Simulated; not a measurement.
# A BaO/NaCl heterostructure: alignment and tunnelling

Is the second crystal in BaO/NaCl a barrier for electrons, for holes, or both? The lead is BaO rock salt(001) and the layer set into it NaCl rock salt(001), on a common net of side 3.96 Å (+0.0 % and -1.6 % against typed lattice constants near PBE's). Layer spacings come from each crystal relaxed along the normal on that net, and the joins take the mean spacing. The first steps treat the bulk crystals alone. PBEsol has lattice constants of its own, so the true strain differs.

Method: PBEsol DFT, plane waves, PAW files, in the first sound run; inputs show where later runs differ.

### Step 1. Starting point

It takes space group Fm-3m (No. 225, cubic). The conventional cell has a = 5.600 Å, b = 5.600 Å, c = 5.600 Å, α = 90.00°, β = 90.00°, γ = 90.00°. Nearest to O lie 6 Ba at 2.80 Å. Nearest to Ba lie 6 O at 2.80 Å. Farther neighbours and most contacts between anions are not listed.

### Step 2. Relaxing along the normal, strain 0.0001, crystal BaO rock salt(001)

The crystal is held to the common net and relaxed along the normal.

input.yaml

```yaml
crystal:
  lattice:
    - [3.96, 0.0, 0.0]
    - [0.0, 3.96, 0.0]
    - [0.0, 0.0, 5.5998000051]
  atoms:
    - { symbol: O, position: [0.0, 0.0, 0.0] }
    - { symbol: Ba, position: [0.5, 0.5, 0.0] }
    - { symbol: O, position: [0.5, 0.5, 0.5] }
    - { symbol: Ba, position: [0.0, 0.0, 0.5] }
kpoints:
  mp_grid: { grid: [6, 6, 4] }
scf:
  occupations: { method: fixed }
  max_iter: 120
hamiltonian:
  xc: pbesol
output: {}
relax:
  f_tol: 0.01
  max_steps: 40
  cell: { fix: [a, b, angles] }
```

Launch:

```bash
$ dft run input.yaml --threads 8 --pin off --max-ram 20480MiB --backend cpu --events-out ev --progress --plain --runs-dir out
```

Numbers of over 12 decimals in the logs are rounded to 6 here.

The program printed:

```text
Engine: dft, x86_64-unknown-linux-gnu
Pseudopotentials: kind: paw
Pseudopotential: O, paw, valence charge 6, recommended cutoff 420 eV (normal), O.paw
Pseudopotential: Ba, paw, valence charge 10, recommended cutoff 420 eV (normal), Ba.paw
Functional definition: PBEsol
  exchange = pbesol_x
  correlation = pbesol_c
Crystal: 4 atoms, lattice volume = 87.814 Å³
Basis set: ecut = 420 eV, 1715 PW (Γ), exchange–correlation on 54×54×80 points (8 copies of the dense FFT grid, shifted against one another)
Bands: 20, of which v1, the nominal top of the filled ones, is band 16 counted from 1 (15 counted from 0)
Symmetry: 32 space group operations
Space group: I4/mmm (ITA 139), of the structure as read, at distance tolerance 4.4e-5 Å
k-points: 30 of 144
Non-local potential: O, projectors of the file, l = 0: 2, l = 1: 2, l = 2: 1
Non-local potential: Ba, projectors of the file, l = 0: 3, l = 1: 2, l = 2: 2, l = 3: 2
PAW form: soft (Blöchl's): semilocal exchange-correlation on the pseudo side does not see the compensation charge
PAW frozen core: O, regenerated for the run's functional, and the local potential with it (the file was generated under x = pbe(κ = 0.804, μ = 0.219515), c = pbe(β = 0.066725))
PAW frozen core: Ba, regenerated for the run's functional, and the local potential with it (the file was generated under x = pbe(κ = 0.804, μ = 0.219515), c = pbe(β = 0.066725))
PAW one-centre angular grid: O, 110 points (default); XC on 64 Gauss nodes
PAW one-centre angular grid: Ba, 194 points (default); XC on 64 Gauss nodes
Initial density: superposition of atomic densities (neutral atoms: chi_scale 0, normalization atom), corrected by the library's trained network
Initial wavefunctions: pseudopotential atomic-orbital guess
Functional: x = pbesol(κ = 0.804, μ = 0.123457), c = pbesol(β = 0.046)
SCF iter   1: F=—  HF=-12852.145922 eV  |F-HF|=—  |Δ(HF+E_count)|=         —  Δρ=1.43e-2  dr2=1.82e-1  ethr=1.77e-3  ⟨swp⟩=4.9  Hψ=2757  notcnv=0  defer=55
preconditioner: auto → Resta (q_TF=auto, 2.306 Å⁻¹)  ε∞=4.2  [insulator: Δε(μ)=1.816 eV  Ē_g=11.761 eV  n_scr=20 (ndim 8)  ℏωp=21.0 eV  f_vac=0.000  ε∞_Penn≈4.2]
SCF iter   2: F=—  HF=-12852.117070 eV  |F-HF|=—  |Δ(HF+E_count)|=   2.89e-2  Δρ=7.84e-3  dr2=4.07e-2  ethr=5.69e-4  ⟨swp⟩=2.2  Hψ=1295  notcnv=0  defer=56
SCF iter   3: F=—  HF=-12852.108778 eV  |F-HF|=—  |Δ(HF+E_count)|=   8.29e-3  Δρ=9.86e-4  dr2=7.39e-4  ethr=1.27e-4  ⟨swp⟩=2.0  Hψ=909  notcnv=0  defer=54
SCF iter   4: F=—  HF=-12852.108918 eV  |F-HF|=—  |Δ(HF+E_count)|=   1.39e-4  Δρ=1.22e-4  dr2=1.05e-5  ethr=2.31e-6  ⟨swp⟩=2.9  Hψ=1127  notcnv=0  defer=58
SCF iter   5: F=—  HF=-12852.108921 eV  |F-HF|=—  |Δ(HF+E_count)|=   3.71e-6  Δρ=4.53e-5  dr2=1.66e-6  ethr=3.28e-8  ⟨swp⟩=2.7  Hψ=1037  notcnv=0  defer=27
SCF iter   6: F=-12852.108923 eV  HF=-12852.108923 eV  |F-HF|=5.88e-8  |Δ(HF+E_count)|=   1.21e-6  Δρ=5.56e-6  dr2=2.62e-8  ethr=3.13e-10  ⟨swp⟩=4.0  Hψ=2726  notcnv=0
SCF 1 converged in 6 iterations: F = -12852.108923 eV  dr2 = 2.62e-8
  greatest PAW one-centre occupation: 0.955 electrons in one spin orbital (limit 2), on the Ba atom at site 3 (counted from 0), in its partial waves of l = 0
relax step   1: F+E_penalty+E_count = -12852.10892263 eV  Δ(F+E_penalty+E_count) = +0.000e0 eV  max|allowed force component| = 3.408e-30 eV/Å  Δτ_max = 0.0000 Å  P = -4.043 GPa  Ω = 87.814 Å³  fix = [a, b, alpha, beta, gamma]  reactions: a -4.048, b -4.048 GPa  (6 SCF iters, dr2 threshold 1.00e-7 eV, accepted)
Crystal: 4 atoms, lattice volume = 83.533 Å³
Basis set: ecut = 420 eV, 1625 PW (Γ), exchange–correlation on 54×54×80 points (8 copies of the dense FFT grid, shifted against one another)
Initial density: handed on by an earlier stage of this run
Initial wavefunctions: those handed on with the density
iter 1 solved again at ethr=3.23e-5 eV; its pass at ethr=3.10e-3 eV (dr2=1.03e-2 eV) is discarded
SCF iter   1: F=—  HF=-12852.144983 eV  |F-HF|=—  |Δ(HF+E_count)|=         —  Δρ=4.80e-3  dr2=1.07e-2  ethr=3.23e-5  ⟨swp⟩=2.0  Hψ=3670  notcnv=0  defer=54
preconditioner: auto → Resta (q_TF=auto, 2.325 Å⁻¹)  ε∞=4.2  [insulator: Δε(μ)=1.598 eV  Ē_g=11.947 eV  n_scr=18 (ndim 8)  ℏωp=21.5 eV  f_vac=0.000  ε∞_Penn≈4.2]
SCF iter   2: F=—  HF=-12852.142958 eV  |F-HF|=—  |Δ(HF+E_count)|=   2.02e-3  Δρ=2.46e-3  dr2=3.64e-3  ethr=3.23e-5  ⟨swp⟩=2.4  Hψ=900  notcnv=0  defer=51
SCF iter   3: F=—  HF=-12852.142831 eV  |F-HF|=—  |Δ(HF+E_count)|=   1.27e-4  Δρ=1.91e-3  dr2=2.85e-3  ethr=1.14e-5  ⟨swp⟩=2.3  Hψ=1095  notcnv=0  defer=58
SCF iter   4: F=—  HF=-12852.142320 eV  |F-HF|=—  |Δ(HF+E_count)|=   5.10e-4  Δρ=3.65e-4  dr2=5.42e-5  ethr=8.91e-6  ⟨swp⟩=2.1  Hψ=940  notcnv=0  defer=53
SCF iter   5: F=—  HF=-12852.142356 eV  |F-HF|=—  |Δ(HF+E_count)|=   3.58e-5  Δρ=5.74e-5  dr2=2.65e-6  ethr=1.69e-7  ⟨swp⟩=2.1  Hψ=1029  notcnv=0  defer=39
SCF iter   6: F=-12852.142357 eV  HF=-12852.142357 eV  |F-HF|=7.39e-8  |Δ(HF+E_count)|=   6.69e-7  Δρ=8.72e-6  dr2=5.21e-8  ethr=1.25e-9  ⟨swp⟩=5.4  Hψ=2639  notcnv=0
SCF 2 converged in 6 iterations: F = -12852.142357 eV  dr2 = 5.21e-8
relax step   2: F+E_penalty+E_count = -12852.14235679 eV  Δ(F+E_penalty+E_count) = -3.343e-2 eV  max|allowed force component| = 6.348e-31 eV/Å  Δτ_max = 0.0000 Å  P = -0.218 GPa  Ω = 83.533 Å³  energy of the carried Pulay correction = +8.078e-3 eV  fix = [a, b, alpha, beta, gamma]  reactions: a -1.742, b -1.742 GPa  (6 SCF iters, dr2 threshold 4.00e-7 eV, accepted)
Crystal: 4 atoms, lattice volume = 85.298 Å³
Basis set: ecut = 420 eV, 1651 PW (Γ), exchange–correlation on 54×54×80 points (8 copies of the dense FFT grid, shifted against one another)
iter 1 solved again at ethr=7.47e-6 eV; its pass at ethr=3.10e-3 eV (dr2=2.39e-3 eV) is discarded
SCF iter   1: F=—  HF=-12852.151498 eV  |F-HF|=—  |Δ(HF+E_count)|=         —  Δρ=2.16e-3  dr2=2.21e-3  ethr=7.47e-6  ⟨swp⟩=2.2  Hψ=3386  notcnv=0  defer=28
automatic band count: iteration 1 solves 19 bands in place of 20: the levels show a gap, and the empty bands left out lie too high to hold charge; the band table lists the bands solved (type scf.n_extra_bands for more)
preconditioner: auto → Resta (q_TF=auto, 2.317 Å⁻¹)  ε∞=4.4  [insulator: Δε(μ)=1.742 eV  Ē_g=11.573 eV  n_scr=20 (ndim 8)  ℏωp=21.3 eV  f_vac=0.000  ε∞_Penn≈4.4]
SCF iter   2: F=—  HF=-12852.151082 eV  |F-HF|=—  |Δ(HF+E_count)|=   4.16e-4  Δρ=1.09e-3  dr2=7.22e-4  ethr=6.91e-6  ⟨swp⟩=2.2  Hψ=783  notcnv=0  defer=26
SCF iter   3: F=—  HF=-12852.151051 eV  |F-HF|=—  |Δ(HF+E_count)|=   3.01e-5  Δρ=8.08e-4  dr2=5.33e-4  ethr=2.26e-6  ⟨swp⟩=2.0  Hψ=1046  notcnv=0  defer=26
SCF iter   4: F=—  HF=-12852.150964 eV  |F-HF|=—  |Δ(HF+E_count)|=   8.80e-5  Δρ=1.64e-4  dr2=1.18e-5  ethr=1.67e-6  ⟨swp⟩=2.0  Hψ=879  notcnv=0  defer=22
SCF iter   5: F=—  HF=-12852.150975 eV  |F-HF|=—  |Δ(HF+E_count)|=   1.14e-5  Δρ=2.68e-5  dr2=6.17e-7  ethr=3.68e-8  ⟨swp⟩=2.3  Hψ=1020  notcnv=0  defer=5
SCF iter   6: F=-12852.150975 eV  HF=-12852.150975 eV  |F-HF|=1.22e-8  |Δ(HF+E_count)|=   1.36e-7  Δρ=3.92e-6  dr2=1.03e-8  ethr=1.25e-9  ⟨swp⟩=4.9  Hψ=2370  notcnv=0
SCF 3 converged in 6 iterations: F = -12852.150975 eV  dr2 = 1.03e-8
relax step   3: F+E_penalty+E_count = -12852.15097504 eV  Δ(F+E_penalty+E_count) = -8.618e-3 eV  max|allowed force component| = 1.294e-30 eV/Å  Δτ_max = 0.0000 Å  P = -2.012 GPa  Ω = 85.298 Å³  energy of the carried Pulay correction = +4.698e-3 eV  fix = [a, b, alpha, beta, gamma]  reactions: a -2.761, b -2.761 GPa  (6 SCF iters, dr2 threshold 4.00e-7 eV, accepted)
[...]
relax step   4: F+E_penalty+E_count = -12852.15201926 eV  Δ(F+E_penalty+E_count) = -1.044e-3 eV  max|allowed force component| = 1.923e-30 eV/Å  Δτ_max = 0.0000 Å  P = -1.736 GPa  Ω = 85.005 Å³  energy of the carried Pulay correction = +5.255e-3 eV  fix = [a, b, alpha, beta, gamma]  reactions: a -2.598, b -2.598 GPa  (4 SCF iters, dr2 threshold 4.00e-7 eV, accepted)
[...]
relax step   5: F+E_penalty+E_count = -12852.14815959 eV  Δ(F+E_penalty+E_count) = +3.860e-3 eV  max|allowed force component| = 2.249e-30 eV/Å  Δτ_max = 0.0000 Å  P = -1.824 GPa  Ω = 85.005 Å³  fix = [a, b, alpha, beta, gamma]  reactions: a -2.656, b -2.656 GPa  stress off target by 1.62e-1 GPa on what of the cell is left free  SCF on the basis re-selected at this cell (its energy is not comparable with the rows above)  (6 SCF iters)
[...]
relax step   6: F+E_penalty+E_count = -12852.14837706 eV  Δ(F+E_penalty+E_count) = -2.175e-4 eV  max|allowed force component| = 1.597e-29 eV/Å  Δτ_max = 0.0000 Å  P = -1.738 GPa  Ω = 84.914 Å³  energy of the carried Pulay correction = +1.712e-4 eV  fix = [a, b, alpha, beta, gamma]  reactions: a -2.606, b -2.606 GPa  (4 SCF iters, dr2 threshold 6.54e-8 eV, accepted)
iter 1 solved again at ethr=9.48e-7 eV; its pass at ethr=3.10e-3 eV (dr2=3.03e-4 eV) is discarded
SCF iter   1: F=—  HF=-12852.148194 eV  |F-HF|=—  |Δ(HF+E_count)|=         —  Δρ=9.76e-6  dr2=3.43e-8  ethr=9.48e-7  ⟨swp⟩=2.1  Hψ=4115  notcnv=0  defer=58
eigensolver tolerance schedule: the retry pair's looser diagonalisation over-reported the residual by 8857.92 of it (diagonalisation noise at an unbounded share of the residual, at the tolerance the schedule requests for it); recorded, not acted on — ethr = c·dr2/N_el stays at c = 1.0e-1
preconditioner: auto → Resta (q_TF=auto, 2.319 Å⁻¹)  ε∞=4.2  [insulator: Δε(μ)=1.719 eV  Ē_g=11.918 eV  n_scr=18 (ndim 8)  ℏωp=21.3 eV  f_vac=0.000  ε∞_Penn≈4.2]
SCF iter   2: F=—  HF=-12852.148203 eV  |F-HF|=—  |Δ(HF+E_count)|=   9.54e-6  Δρ=6.15e-6  dr2=1.50e-8  ethr=1.07e-10  ⟨swp⟩=3.1  Hψ=1447  notcnv=0  defer=42
SCF iter   3: F=—  HF=-12852.148203 eV  |F-HF|=—  |Δ(HF+E_count)|=   1.99e-8  Δρ=7.17e-6  dr2=3.96e-8  ethr=4.69e-11  ⟨swp⟩=2.0  Hψ=1020  notcnv=0  defer=42  recentre
SCF iter   4: F=—  HF=-12852.148203 eV  |F-HF|=—  |Δ(HF+E_count)|=   6.99e-9  Δρ=2.03e-6  dr2=2.76e-9  ethr=4.69e-11  ⟨swp⟩=2.0  Hψ=940  notcnv=0  defer=42
SCF iter   5: F=—  HF=-12852.148203 eV  |F-HF|=—  |Δ(HF+E_count)|=  7.46e-11  Δρ=4.92e-7  dr2=1.65e-10  ethr=8.62e-12  ⟨swp⟩=2.0  Hψ=980  notcnv=0  defer=42
SCF iter   6: F=-12852.148203 eV  HF=-12852.148203 eV  |F-HF|=2.18e-11  |Δ(HF+E_count)|=  2.55e-11  Δρ=2.29e-7  dr2=3.20e-11  ethr=1.00e-12  ⟨swp⟩=3.3  Hψ=2290  notcnv=0
SCF 7 converged in 6 iterations: F = -12852.148203 eV  dr2 = 3.20e-11
relax step   7: F+E_penalty+E_count = -12852.14820334 eV  Δ(F+E_penalty+E_count) = +1.737e-4 eV  max|allowed force component| = 2.441e-29 eV/Å  Δτ_max = 0.0000 Å  P = -1.740 GPa  Ω = 84.914 Å³  fix = [a, b, alpha, beta, gamma]  reactions: a -2.607, b -2.607 GPa  stress off target by 7.85e-3 GPa on what of the cell is left free  SCF on the basis re-selected at this cell (its energy is not comparable with the rows above)  (6 SCF iters)
basis re-selected at this cell: Δ(F+E_penalty+E_count) = +1.737e-4 eV, ΔP = -0.002 GPa vs the last step (what re-selecting the basis moved, of the pressure what is left beyond the Pulay correction that the steps carried, after the strain that the cell walked since its last selection, with what the two solves' SCF thresholds leave and, on support functions, any second-order correction that the steps lacked; it is no m [...]
SCF converged after 6 iterations
Free energy (F): -12852.148203 eV
Harris-Foulkes:  -12852.148203 eV  (|F-HF|=2.18e-11)
Internal energy: -12852.148203 eV  (E = F + TS)
E sigma→0 (E₀):  -12852.148203 eV
Fermi energy:    8.568465 eV
--- Per-component energies (eV) ---
  E_band       = -33.433579
  E_kinetic    = 687.749198
  E_local      = -1123.180557  (includes V_loc(G=0)·N_el)
  E_nonlocal   = 213.253128
  E_hartree    = 397.502764
  E_xc         = -482.644866
  E_vxc        = -462.375901  (∫ρ·V_xc dr)
  E_paw        = -10584.496005  (= ΣΔE_a)
  E_vpaw       = -143.889889  (= ΣTr[D̂ρ^β])
  E_aug_tail   = 0.004758  (compensation charges beyond the density's cutoff)
  E_ewald      = -1960.710065
  E_core_change = 0.373442  (= ΣΔE_core)
  E_smearing   = -0.000000  (= −TS)
  E_closure    = 0.000000  (closes the sum)
  Σ components = -12852.148203   (vs F -12852.148203, Δ=0.00e0)
--- Forces (eV/Å), atoms counted from 1 ---
  atom   1  O      0.00000000     0.00000000     0.00000000
  atom   2  Ba     0.00000000     0.00000000     0.00000000
  atom   3  O     -0.00000000     0.00000000    -0.00000000
  atom   4  Ba     0.00000000     0.00000000     0.00000000
  max |Σ_I F_I| component: 4.71e-29 eV/Å
--- Stress (GPa, compression-positive) ---
       -2.606699      -0.000000       0.000000
       -0.000000      -2.606699       0.000000
        0.000000       0.000000      -0.007855
  P = ⅓ Tr σ = -1.7404 GPa (-17.404 kbar)
--- Relaxed structure (5 steps of the walk, 5 accepted, 2 SCFs on fresh bases) ---
  F+E_penalty+E_count = -12852.14820334 eV   max|allowed force component| = 2.441e-29 eV/Å   (the final SCF, on the basis selected at the relaxed cell)
  cell:  # Å, volume = 84.9144 Å³
    - [3.96, 0, 0.0]
    - [0, 3.96, 0.0]
    - [0.0, 0.0, 5.414907]
  atoms:
    - { symbol: O, position: [0, 0, 0.0] }
    - { symbol: Ba, position: [0.500000, 0.500000, 0.0] }
    - { symbol: O, position: [0.500000, 0.500000, 0.500000] }
    - { symbol: Ba, position: [0, 0, 0.500000] }
```

Elapsed: 1.3 s, on 8 threads of AMD EPYC 9R45, shared host; peak memory 0.6 GiB.

Relaxation path:

| step | energy less that of the first step (eV) | largest force component (eV/Å) | pressure (GPa) | volume (Å³) |
| --- | --- | --- | --- | --- |
| 1 | 0.0000 | 0.0000 | -4.04 | 87.81 |
| 2 | -0.0334 | 0.0000 | -0.22 | 83.53 |
| 3 | -0.0421 | 0.0000 | -2.01 | 85.30 |
| 4 | -0.0431 | 0.0000 | -1.74 | 85.00 |
| 5* | -0.0392 | 0.0000 | -1.82 | 85.00 |
| 6 | -0.0395 | 0.0000 | -1.74 | 84.91 |
| 7* | -0.0393 | 0.0000 | -1.74 | 84.91 |

Relaxation steps marked * repeat the geometry before them on a plane-wave basis chosen anew for their cell, so energy and pressure can jump there.

Forces are held to the 32 operations that the run works with; a distortion that breaks them can't arise in this run.

| cell as run | before | after | change |
| --- | --- | --- | --- |
| a (Å) | 3.960 | 3.960 | +0.0 % |
| b (Å) | 3.960 | 3.960 | +0.0 % |
| c (Å) | 5.600 | 5.415 | -3.3 % |
| volume (Å³/atom) | 21.95 | 21.23 | -3.3 % |

Final coordinates:

```cif
data_structure
_symmetry_space_group_name_H-M 'P 1'
_symmetry_Int_Tables_number 1
_cell_length_a 3.9600
_cell_length_b 3.9600
_cell_length_c 5.4149
_cell_angle_alpha 90.000
_cell_angle_beta 90.000
_cell_angle_gamma 90.000
_cell_volume 84.91
loop_
_atom_site_label
_atom_site_type_symbol
_atom_site_fract_x
_atom_site_fract_y
_atom_site_fract_z
_atom_site_occupancy
O1 O 0.00000 0.00000 0.00000 1
Ba2 Ba 0.50000 0.50000 0.00000 1
O3 O 0.50000 0.50000 0.50000 1
Ba4 Ba 0.00000 0.00000 0.50000 1
```

Numbers from this step:

```yaml
free_energy: -12852.1482 eV
fermi_energy: 8.568 eV
pressure: -1.740 GPa
```

### Step 3. Band edges, strain 0.0001, crystal BaO rock salt(001)

The band edges of this cell are searched, off the mesh as well.

input.yaml

```yaml
crystal:
  lattice:
    - [3.96, 0.0, 0.0]
    - [0.0, 3.96, 0.0]
    - [0.0, 0.0, 5.4149074131]
  atoms:
    - { symbol: O, position: [0.0, 0.0, 0.0] }
    - { symbol: Ba, position: [0.5, 0.5, 0.0] }
    - { symbol: O, position: [0.5, 0.5, 0.5] }
    - { symbol: Ba, position: [0.0, 0.0, 0.5] }
kpoints:
  mp_grid: { grid: [6, 6, 6] }
  band_path: { path: [VBM, CBM], npoints: 24 }
scf:
  occupations: { method: fixed }
  max_iter: 120
hamiltonian:
  xc: pbesol
output:
  eigenvalues: true
checkpoint:
  write: BaO.run
  compress: false
  write_wavefunctions: false
```

The program printed:

```text
[...]
Crystal: 4 atoms, lattice volume = 84.914 Å³
Basis set: ecut = 420 eV, 1651 PW (Γ)
Bands: 20, of which v1, the nominal top of the filled ones, is band 16 counted from 1 (15 counted from 0)
Symmetry: 32 space group operations
[...]
k-points: 40 of 216
[...]
SCF iter   1: F=—  HF=-12852.185594 eV  |F-HF|=—  |Δ(HF+E_count)|=         —  Δρ=1.44e-2  dr2=1.77e-1  ethr=1.77e-3  ⟨swp⟩=4.8  Hψ=3726  notcnv=0  defer=74
[...]
SCF iter   6: F=-12852.149047 eV  HF=-12852.149047 eV  |F-HF|=6.11e-8  |Δ(HF+E_count)|=   9.90e-7  Δρ=6.62e-6  dr2=3.72e-8  ethr=3.13e-10  ⟨swp⟩=4.7  Hψ=3580  notcnv=0
SCF 1 converged in 6 iterations: F = -12852.149047 eV  dr2 = 3.72e-8
[...]
NSCF: frozen V_eff on 40 k-points
[...]
SCF converged after 6 iterations
Free energy (F): -12852.149047 eV
[...]
Internal energy: -12852.149047 eV  (E = F + TS)
E sigma→0 (E₀):  -12852.149047 eV
Fermi energy:    8.567947 eV
[...]
--- Band table (eV; the first three rows and the last of 40) ---
  k-point 0: bands = [... 12 lower, 8.0743, 8.1666, 8.1666, 8.5679, 10.2881, 11.8166, 13.0478, 13.0478]
  k-point 1: bands = [... 12 lower, 7.8940, 8.1262, 8.1262, 8.2197, 10.4053, 12.1342, 12.8504, 13.3408]
  k-point 2: bands = [... 12 lower, 7.8878, 7.8878, 8.0303, 8.0303, 10.7525, 12.0523, 12.7345, 14.0306]
  k-point 39: bands = [... 12 lower, 8.0925, 8.0925, 8.0925, 8.0925, 13.0543, 13.0543, 13.0543, 13.0543]
```

The job ended after 0.7 s (8 threads; peak memory 0.57 GiB).

The column dr2 measures how far the density is from self-consistency, as an energy; F and HF (Harris–Foulkes) agree once it is small.

Numbers from this step:

- free energy: -12852.1490 eV
- gap on the k-mesh: 1.720 eV
- gap on path: 1.720 eV, by band count; negative where bands overlap
- edge places on path: 0, 0 1/A along the path

Levels at VBM (eV): -0.66, -0.66, -0.49, -0.40, -0.40, 0.00, 1.72, 3.25, 4.48, 4.48.

The searched edges give 1.72 eV, as on the mesh.

(Continued in part 2 of 5.)

[Logs are printed without paths, hosts, clocks, repeated set-up lines and the standing remarks that a program may print on its own settings, such as how far it seeks lower states.]

[Hosts, paths, dates, database ids (printed as entryN), source tags and the programs' standing remarks are cut or masked in the printed files.]
